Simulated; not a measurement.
## Mg2C (model cell, started as cuprite), mode at Γ of 54.6i cm⁻¹, pattern of space group no. 160: energy from the parent against largest atomic shift, fitted and tested on a withheld row

System: Mg2C (model cell, started as cuprite), mode at Γ of 54.6i cm⁻¹, pattern of space group no. 160, 2 C and 4 Mg in the cell. Cell as run: a = 4.839, b = 4.839, c = 4.839 Å, angles 90.0, 90.0, 90.0°, 6 atoms. From the study “What Mg2C (model cell, started as cuprite) distorts into”.

Method: DFT PBE, scalar-relativistic, plane waves, PAW. Settings shared by all rows: cutoff 420 eV, 6×6×6 k-mesh, Methfessel-Paxton occupations, smearing width 0.15 eV. How so shallow a well moves with the k mesh was not tested. Each path keeps the symmetry of its pattern, so a lower phase may lie along a pattern not tried. The volume moved by more than a tenth on the k mesh of the start, so the energy gain is rough. The starting cell was built on a prototype and not taken from a measurement, so the phase need not exist.

Computed values, one withheld:

```tsv
largest atomic shift (Å)	energy from the parent (meV/atom)
0	0.00
0.04	-0.13
0.08	-0.47
0.14	?
0.22	0.34
0.32	9.74
```

Q: What energy from the parent should the row at largest atomic shift = 0.14 Å hold? Fit a suitable law to the other rows.

**Law.** Measured from the parent, where it is zero, the energy is expanded in even powers of the amplitude, as for a mode whose two signs are alike. In symbols, E = c2 u² + c4 u⁴ + c6 u⁶, with energy from the parent in meV/atom.

**Fit.** Least squares on 4 rows gives c2 = -86.4464, c4 = 2072.95 and c6 = -2928.37.

```tsv
largest atomic shift (Å)	computed	fit	computed − fit
0.04	-0.13	-0.133	0.003
0.08	-0.47	-0.469	-0.001
0.22	0.34	0.340	0.000
0.32	9.74	9.740	0.000
```

The quadratic term is negative, so the parent is unstable along this mode; the fit's minimum lies at u = 0.148 Å, 0.93 meV/atom down.

**Prediction.** At largest atomic shift = 0.14 Å the law predicts -0.920 meV/atom. The computed value is -0.92 meV/atom, within one unit of its last digit of the prediction. The row lies between fitted rows, so this is an interpolation.

Wall times in the study that this comes from, which may hold more runs than are used here (PBE, Mg2C, 6 atoms, cutoff 420 eV), all on 8 threads of Arm Neoverse V1, shared host:

| run | k-mesh | q-mesh | runs | wall time |
| --- | --- | --- | --- | --- |
| SCF | 4×4×4 | – | 1 | 0.94 s |
| cell relaxation | 4×4×4 | – | 1 | 2 s |
| cell relaxation | 6×6×6 | – | 3 | 2.1 to 33 s each |
| DFPT phonons | 6×6×6 | 2×2×2 | 1 | 45 s |
| SCF | 6×6×6 | – | 13 | 0.61 to 2 s each |
| DFPT phonons | 6×6×6 | – | 1 | 19 s |

[Logs are printed without paths, hosts, clocks, repeated set-up lines and the standing remarks that a program may print on its own settings, such as how far it seeks lower states.]

[Hosts, paths, dates, database ids (printed as entryN), source tags and the programs' standing remarks are cut or masked in the printed files.]
